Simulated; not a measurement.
# An H-terminated C(111) film of 8 planes: surface electronic structure, part 2 of 2

Aim: the bands that angle-resolved photoemission would see on an H-terminated C(111) film of 8 planes, and the vacuum level.

DFT, PBEsol, plane-wave PAW, scalar-relativistic; PAW set soft_1.

So far, gap on the k-mesh (eV): step 2 (relaxing the atoms) 2.85.

## Step 3: Layer-resolved bands, DOS and potential (continued)

A(k,E), total over k along the path and E. Zero: valence-band maximum.

Ten even steps from '_' (0.01 eV⁻¹) to '@' (4.12 eV⁻¹), each cell a mean:
```
______==++__..----::--======----==----==****++----::--::____
________..==__::::--..______..--==++======::--++++::________
__________::==__::::::--------::--..::++------::____________
____________::++..::----------::__--++..____________________
______________..**--........__::**--________________________
__________________==**++==++**++..__________________________
______________________::--::________________________________
____________________________________________________________
____________________________________________________________
____________________________________________________________
______________________..--::________________________________
__________________..--**++**==..____________________________
______________..--==**%%@@%%**==--__________________________
____________::::::**##++++++****==++::______________________
__________--..__++++++##%%##++==--::++++..__________________
______..::____====++##**==******----::::****==::..__________
____..::__..==**##**++..__..==**##==----::..--++**==::______
__..::::--::++++++**++------==****##++==++==----..::==--____
------::..======--==__________----====------====**--..--**--
%%%%==--++==----==..____________::::==----------::====::==%%
++::----==**++====______________::::::==****--::--..--==++**
..::__::++----++..______________::++==::__..++++********--__
```
Columns: k along the path (Å⁻¹) from 0 to 3.93; rows upwards: E (eV) from -6.27 to 6.27.

A(k,E), top over k along the path and E. Zero: valence-band maximum.

Ten even steps from '0' (0.00 eV⁻¹) to '9' (1.34 eV⁻¹), each cell a mean:
```
001470022123332222236743222200
000026111210001222245223320000
000003601112222110263211000000
000000381011111105710000000000
000000028400000285000000000000
000000001687568710000000000000
000000000002321000000000000000
000000000000000000000000000000
000000000000000000000000000000
000000000000000000000000000000
000000000000110000000000000000
000000000023232100000000000000
000000001247985210000000000000
000000111465546533100000000000
000002003457675442320000000000
000010033453124533213321000000
000101446530003564342123331000
012232355543333555545433113200
323202333200000132233445631343
673233333000000012222344244246
623236442000000022223321313347
120153341000000015410144565530
```
Columns: k along the path (Å⁻¹) from 0 to 3.93; rows upwards: E (eV) from -6.27 to 6.27.

A(k,E), middle over k along the path and E. Zero: valence-band maximum.

Ten even steps from '_' (0.00 eV⁻¹) to '@' (1.88 eV⁻¹), each cell a mean:
```
______....______....::::::::------....::====--::----::::____
________________________________..--==::....--**##::________
______________________________________::--====--____________
____________________________________..______________________
____________________________________________________________
____________________________________________________________
____________________________________________________________
____________________________________________________________
____________________________________________________________
____________________________________________________________
______________________::++::________________________________
__________________..++@@**%%**::____________________________
______________..==++##**##**##**==..________________________
____________----::****======++**++##--______________________
________..==..__**====**@@##====--::##**..__________________
______..--____++--==**@@**@@##++==::..--%%%%++--..__________
____..--__..==******##..__..**####--::::..::==**%%++::______
__..--..::::##==++**++::::::==++####==----::::::..--++==..__
----::....**------++__________==::**++::::::::::--::..--**--
@@%%====**++----++::____________--::**++--::::::..::::..--@@
==..::--==++++==++______________::..::==##%%==--::..::--++++
..::__::==::::++..______________::==--::__::++++**++****::__
```
Columns: k along the path (Å⁻¹) from 0 to 3.93; rows upwards: E (eV) from -6.27 to 6.27.

Peaks of A(k,E) at the labelled points: for each region the eleven nearest the zero at most, each over 6 % of that point's highest, and the highest may be left out; weight and spread sum the levels within three half widths or 0.3 eV, so near peaks share levels. Peaks of the spectral function, the first 40 of 61 rows:

```tsv
point	weight on	E (eV)	A (1/eV)	weight near the peak	rms spread of levels (eV)
K	total	-5.43	6.597	2	0
K	total	-4.95	4.044	1	0
K	total	-4.65	6.751	3	0.143
K	top	-5.43	2.354	0.726	0
K	top	-4.65	2.093	0.718	0.093
K	middle	-5.43	1.885	0.546	0
K	middle	-4.95	2.988	0.85	0
K	middle	-4.65	2.562	1.564	0.151
Γ	total	-3.69	3.239	1	0
Γ	total	-2.27	6.659	2	0
Γ	total	-1.73	6.733	2	0
Γ	total	-0.87	7.373	3	0.083
Γ	total	-0.01	6.505	2	0
Γ	total	2.87	4.415	2	0.07
Γ	total	2.97	4.42	2	0.07
Γ	total	4.09	3.313	1	0
Γ	total	4.85	3.31	1	0
Γ	total	6.21	4.343	3	0.109
Γ	top	-3.69	1.053	0.327	0
Γ	top	-2.27	0.949	0.268	0
Γ	top	-1.73	2.244	0.682	0
Γ	top	-0.87	2.552	0.982	0.078
Γ	top	-0.01	1.09	0.327	0
Γ	top	2.87	1.872	0.833	0.07
Γ	top	2.95	1.78	0.833	0.07
Γ	top	4.09	0.43	0.123	0
Γ	top	4.85	0.777	0.236	0
Γ	top	6.21	1.173	0.637	0.115
Γ	middle	-3.69	1.131	0.345	0
Γ	middle	-2.27	4.759	1.464	0
Γ	middle	-1.73	2.242	0.636	0
Γ	middle	-1.03	2.093	1.035	0.088
Γ	middle	-0.87	2.266	1.035	0.088
Γ	middle	-0.01	4.321	1.345	0
M	total	-6.11	3.443	1	0
M	total	-5.75	3.479	1	0
M	total	-5.03	3.382	1	0
M	total	-4.43	3.428	1	0
M	total	-3.93	3.408	1	0
M	total	-2.93	5.441	2	0.043
```

The DOS has structure finer than the step of the table below, so its rows give means over 1 eV, whole bins alone (the curve runs from -22.6 to 7.16 eV). Peaks (eV: height): total -5.4: 4.40, -4.3: 4.81, -3.4: 4.37, 6.0: 4.29; C 2p -5.4: 3.87, -4.3: 4.31, -3.8: 3.68, -3.4: 3.70; C 2s -16.3: 1.21, -15.3: 1.24, -15.0: 1.30, -14.1: 1.37; H 1s -6.5: 0.385, -3.4: 0.493, 4.9: 0.491, 5.9: 0.387.

Table of DOS by E, zero at the valence-band maximum; means over each step; values in states/eV/cell:

```tsv
E (eV)	total	C 2p	C 2s	H 1s
-22	0	0	0	0
-21	0.102	0.0127	0.0865	0.00193
-20	0.445	0.114	0.319	0.00894
-19	0.660	0.224	0.419	0.0129
-18	0.844	0.308	0.508	0.0216
-17	0.865	0.343	0.497	0.0193
-16	1.27	0.495	0.739	0.0304
-15	1.47	0.579	0.845	0.0347
-14	1.19	0.493	0.658	0.0345
-13	0.990	0.467	0.480	0.0385
-12	1.47	0.930	0.464	0.0614
-11	2.11	1.39	0.633	0.0722
-10	1.35	0.881	0.402	0.0581
-9	1.62	1.15	0.345	0.120
-8	2.03	1.71	0.233	0.0822
-7	2.54	2.09	0.277	0.161
-6	3.18	2.72	0.232	0.213
-5	3.04	2.71	0.127	0.197
-4	3.41	3.00	0.131	0.264
-3	2.87	2.64	0.0750	0.151
-2	1.58	1.49	0.0308	0.0608
-1	0.858	0.781	0.0160	0.0570
0	0.114	0.114	1.7e-4	7.8e-5
1	0	0	0	0
2	5.8e-6	0	0	1.4e-6
3	0.386	0.0521	0.0165	0.0806
4	0.747	0.102	0.0515	0.163
5	1.59	0.358	0.260	0.222
6	2.92	0.993	0.534	0.249
```

Sums over each group's atoms; a table of it gives point samples, which can step over narrow peaks. DOS of the group against E, zero at the valence-band maximum; 7 of 10 lines; values in states/eV:

```tsv
E (eV)	middle: C 2p	other layers: C 2p	layer 2: C 2p	layer 3: C 2p	middle: C 2s	other layers: C 2s	layer 1: H 1s
-22	0	0	0	0	0	0	0
-20	0.0232	0.00536	0.00304	0.00232	0.0606	0.0259	0.00213
-18	0.128	0.0508	0.0231	0.0277	0.135	0.127	0.00957
-16	0.164	0.0804	0.0281	0.0523	0.303	0.121	0.0129
-14	0.262	0.139	0.0548	0.0846	0.284	0.213	0.0207
-12	0.483	0.264	0.100	0.163	0.188	0.169	0.0310
-10	0.437	0.206	0.110	0.0960	0.162	0.0909	0.0200
-8	0.934	0.575	0.296	0.280	0.147	0.0532	0.0356
-6	1.37	0.547	0.325	0.222	0.123	0.0756	0.0994
-4	1.34	0.727	0.373	0.354	0.0416	0.0172	0.113
-2	0.561	0.299	0.143	0.156	0.0146	0.00265	0.0140
0	0.0851	0.0202	0.0136	0.00655	0	0	0
2	0	0	0	0	0	0	0
4	0.0337	0.0738	0.0678	0.00600	0.0152	0.0386	0.155
6	0.733	0.298	0.170	0.128	0.384	0.192	0.123
```

This run's widths, added to any smearing of the DOS itself: Gaussian 0.1 eV, Lorentzian 0.05 eV. Table of intensity by binding energy, zero at the valence-band maximum; values in % of the maximum within 13 eV:

```tsv
binding energy (eV)	21.2 eV	40.8 eV	900 eV	1486.7 eV	5414.7 eV
0	3.26	3.05	0.415	0.271	0.127
2	30.4	29.6	5.24	3.96	2.69
4	72.5	70.7	15.5	12.6	9.78
6	66.4	66.1	33.4	31.3	29.1
8	52.4	54.2	29.9	28.3	26.7
10	24.1	27.7	37.4	37.2	37.1
12	-	33.2	50.8	50.8	50.7
14	-	27.9	73.6	74.6	75.5
16	-	19.4	58.1	59.0	60.0
18	-	14.6	43.3	43.9	44.5
20	-	4.20	16.0	16.3	16.6
22	-	0.0879	0.244	0.248	0.252
```

Maxima picked by a test of local sharpness, so broad peaks and shoulders can be missing; peaks within 0.45 eV of a curve's cut are left out. Valence peaks, by row, the first 40 of 70 rows:

```tsv
photon energy (eV)	binding energy (eV)	height (% of the maximum within 13 eV)	main shell	its share (%)
21.2	10.67	56.97	C 2p	83.69
21.2	8.966	49.44	C 2p	82.87
21.2	7.866	60.19	C 2p	93.01
21.2	7.466	55	C 2p	91.97
21.2	6.766	79.95	C 2p	88.39
21.2	6.466	90.61	C 2p	88.44
21.2	6.066	71.01	C 2p	87.94
21.2	5.416	96.62	C 2p	90.94
21.2	5.116	88.61	C 2p	91.51
21.2	4.366	100	C 2p	92.99
21.2	3.866	90.3	C 2p	91.34
21.2	3.416	94.97	C 2p	88.48
21.2	2.816	62.71	C 2p	96.38
21.2	2.366	53.25	C 2p	95.2
40.8	11.22	57.07	C 2p	73.06
40.8	10.67	66.47	C 2p	69.9
40.8	8.966	54.8	C 2p	73.47
40.8	7.866	62.59	C 2p	88.1
40.8	7.466	55.1	C 2p	88.07
40.8	6.766	84.35	C 2p	84.66
40.8	6.466	90.57	C 2p	87.22
40.8	6.066	70.9	C 2p	85.4
40.8	5.416	95.06	C 2p	90.85
40.8	5.116	86.38	C 2p	91.88
40.8	4.366	100	C 2p	92.54
40.8	3.816	88.81	C 2p	92.25
40.8	3.416	91.76	C 2p	89.7
40.8	2.816	60.39	C 2p	96.16
900	18.72	76.44	C 2s	98.53
900	17.77	91.1	C 2s	98.38
900	17.27	74.99	C 2s	98.31
900	16.32	110.1	C 2s	98.27
900	15.87	90.01	C 2s	98.35
900	15.37	112.1	C 2s	98.24
900	15.07	113.5	C 2s	98.26
900	14.52	75.16	C 2s	98.17
900	14.17	117.7	C 2s	98.11
900	13.37	80.15	C 2s	97.86
900	11.52	64.37	C 2s	95.33
900	11.22	81.87	C 2s	94.37
```

The planar mean, electrostatic potential oscillates, so the rows of the table below give means over windows of 1 Å about each position, cut where the curve ends. Its maxima inside the range that stand out by 2 % of the span (Å: eV): 7.3: -0.281, 9.5: -1.22, 11.5: -1.02, 13.5: -1.22, 15.6: -0.281. Its minima: 7.0: -0.955, 8.4: -19.6, 10.5: -19.3, 12.5: -19.3, 14.5: -19.6, 15.9: -0.955.

From the valence-band maximum. Planar mean, electrostatic potential against z; means over each step:

```tsv
z (Å)	planar mean, electrostatic potential (eV)
0	3.67
1	3.67
2	3.67
3	3.67
4	3.67
5	3.65
6	3.28
7	0.0419
8	-12.4
9	-8.62
10	-11.9
11	-9.35
12	-10.9
13	-10.4
14	-10.1
15	-10.8
16	0.366
17	3.37
18	3.65
19	3.67
20	3.67
21	3.67
22	3.67
```

The intensity has structure finer than the step of the table below, so its rows give means over 1 eV, whole bins alone (the curve runs from -22.6 to 1.46 eV). Peaks (eV: height): C K -10.6: 41.8, -5.4: 99.7, -3.4: 92.6; C K, E along x -11.3: 40.6, -5.4: 94.7, -4.3: 97.6; C K, E along y -11.3: 40.6, -5.4: 94.7, -4.3: 97.6; C K, E along z -10.6: 51.7, -6.4: 112, -5.4: 110, -3.6: 120.

Shapes are the site's partial DOS without matrix elements, which overweights lines from ligand s bands. Intensity against emission energy less the core level's binding energy, zero at the valence-band maximum; means over each step; values in % of the unpolarised maximum:

```tsv
emission energy less the core level's binding energy (eV)	C K	C K, E along x	C K, E along y	C K, E along z
-22	0.102	0.103	0.103	0.0997
-21	0.655	0.599	0.599	0.766
-20	3.54	3.54	3.54	3.53
-19	6.70	7.28	7.28	5.53
-18	9.96	10.2	10.2	9.38
-17	11.7	12.8	12.8	9.60
-16	15.6	16.4	16.4	13.8
-15	17.6	19.4	19.4	14.0
-14	15.9	17.9	17.9	12.0
-13	15.8	18.4	18.4	10.5
-12	29.0	29.4	29.4	28.2
-11	39.5	36.8	36.8	45.1
-10	29.5	29.7	29.7	29.0
-9	36.6	33.1	33.1	43.5
-8	53.9	54.8	54.8	52.0
-7	65.6	62.3	62.3	72.3
-6	85.7	79.4	79.4	98.3
-5	86.3	88.1	88.1	82.5
-4	91.2	86.7	86.7	100
-3	79.9	78.1	78.1	83.6
-2	46.2	47.7	47.7	43.3
-1	24.9	24.8	24.8	25.1
0	4.94	6.69	6.69	1.42
```

The spectra weight each projected shell by its atomic cross section (Dirac–Hartree–Slater) and angular factor, for linear light with the analyser at 0° from the polarisation. Broadening, on top of any smearing of the DOS itself: a Gaussian of 0.1 eV and a Lorentzian of 0.05 eV plus 0 times the binding energy (full widths), Fermi edge at 300 K. Each atom is damped by exp[−depth/(λ cos θ)], θ = 45° from the normal, λ from the universal curve. Curves are cut 10 eV under the photon energy, above any shell that the free atom's threshold puts out of reach, or at the lower edge of the window: 11.2 eV at 21.2 eV, 22.7 eV at 40.8 eV, 22.7 eV at 900 eV, 22.7 eV at 1486.7 eV and 22.7 eV at 5414.7 eV. Dipole terms alone, which is rough above 3 keV; no background, satellites or final-state effects.

Share of each shell in the spectrum's area (%), by photon energy:

```tsv
shell	21.2 eV	40.8 eV	900 eV	1486.7 eV	5414.7 eV
H 1s	6.4	3.7	0.3	0.2	0.1
C 2s	2.8	18.8	92.1	95.4	98.9
C 2p	90.8	77.5	7.6	4.3	1.0
```

Regions along c: top from 13.5 to 19.9 Å, middle from 9.4 to 13.5 Å.

States with weight above 0.08 nearest the zero at K of the zone, within the window kept, -6.6 to 6.3 eV (levels that the program groups as degenerate share a row):

```tsv
E (eV)	weight, total	weight, top	weight, middle
-5.43	2.00	0.73	0.55
-4.94	1.00	0.07	0.85
-4.64	2.00	0.64	0.71
```

States with weight above 0.08 nearest the zero at Γ of the zone, within the window kept, -6.6 to 6.3 eV (levels that the program groups as degenerate share a row):

```tsv
E (eV)	weight, total	weight, top	weight, middle
-3.68	1.00	0.33	0.34
-2.27	2.00	0.27	1.46
-1.72	2.00	0.68	0.64
-1.04	1.00	0.26	0.48
-0.86	2.00	0.72	0.56
0.00	2.00	0.33	1.34
2.85	1.00	0.44	0.05
2.99	1.00	0.39	0.05
4.09	1.00	0.12	0.03
4.85	1.00	0.24	0.06
```

States with weight above 0.08 nearest the zero at M of the zone, within the window kept, -6.6 to 6.3 eV (levels that the program groups as degenerate share a row):

```tsv
E (eV)	weight, total	weight, top	weight, middle
-6.11	1.00	0.38	0.23
-5.74	1.00	0.14	0.72
-5.02	1.00	0.35	0.30
-4.43	1.00	0.38	0.23
-3.92	1.00	0.36	0.28
-2.96	1.00	0.23	0.54
-2.88	1.00	0.15	0.69
5.17	1.00	0.13	0.73
5.50	1.00	0.27	0.46
5.98	1.00	0.34	0.32
```

The largest force component on a free atom is 0.001 eV/Å, so the atoms are at rest for these settings too.

## Step 4: Summary of results

| Quantity | Value |
| --- | --- |
| ionisation potential | 3.67 eV |
| electron affinity (Kohn–Sham) | 0.81 eV |
| states held at the top | 2.85 eV at Γ (44 % on each face); 2.99 eV at Γ (39 % on each face) |

The valence top of an H-terminated C(111) film of 8 planes lies 3.67 eV below the vacuum and the lowest empty level 0.81 eV. The gap on the path is direct at Γ. 2 levels of weight over 0.3 between −3.0 and 3.0 eV at the labelled points keep to the outer layers (over 36 % in the top region, under 6 % in the middle), as surface states do; of these the nearest to the zero is at 2.85 eV (Γ), an empty state that only inverse or two-photon photoemission would see. At 21.2 eV the valence spectrum has its highest listed peaks within 10.8 eV at 3.4 eV (C 2p), 3.9 eV (C 2p), 4.4 eV (C 2p), 5.4 eV (C 2p) and 6.5 eV (C 2p). At 1486.7 eV the valence spectrum has its highest listed peaks within 22.2 eV at 10.6 eV (C 2s), 14.2 eV (C 2s), 15.1 eV (C 2s), 15.4 eV (C 2s) and 16.3 eV (C 2s). The shell named is the one with most of the intensity, cross sections included, not always the one with most states there. The slab's own atoms span 6.6 Å, so bulk bands appear as a few quantum-well levels, and states of the two faces can mix. The affinity uses the Kohn–Sham gap, which is too small, so the true affinity is lower and the true ionisation potential usually higher.

What the underlying runs cost (PBEsol, HC4, 10 atoms, k-mesh 12×12×1, cutoff 420 eV), all on 4 threads of Arm Neoverse V1, shared host:

| run | wall time |
| --- | --- |
| relaxation of atoms | 5.2 s |
| SCF, states at listed k-points and DOS | 3.9 s |

[Logs are printed without paths, hosts, clocks, repeated set-up lines and the standing remarks that a program may print on its own settings, such as how far it seeks lower states.]

[Hosts, paths, dates, database ids (printed as entryN), source tags and the programs' standing remarks are cut or masked in the printed files.]

[Maps of the electrostatic potential energy from the program leave out the sawtooth potential of an applied field or a dipole correction, so their vacuum need not be flat; work functions include it.]
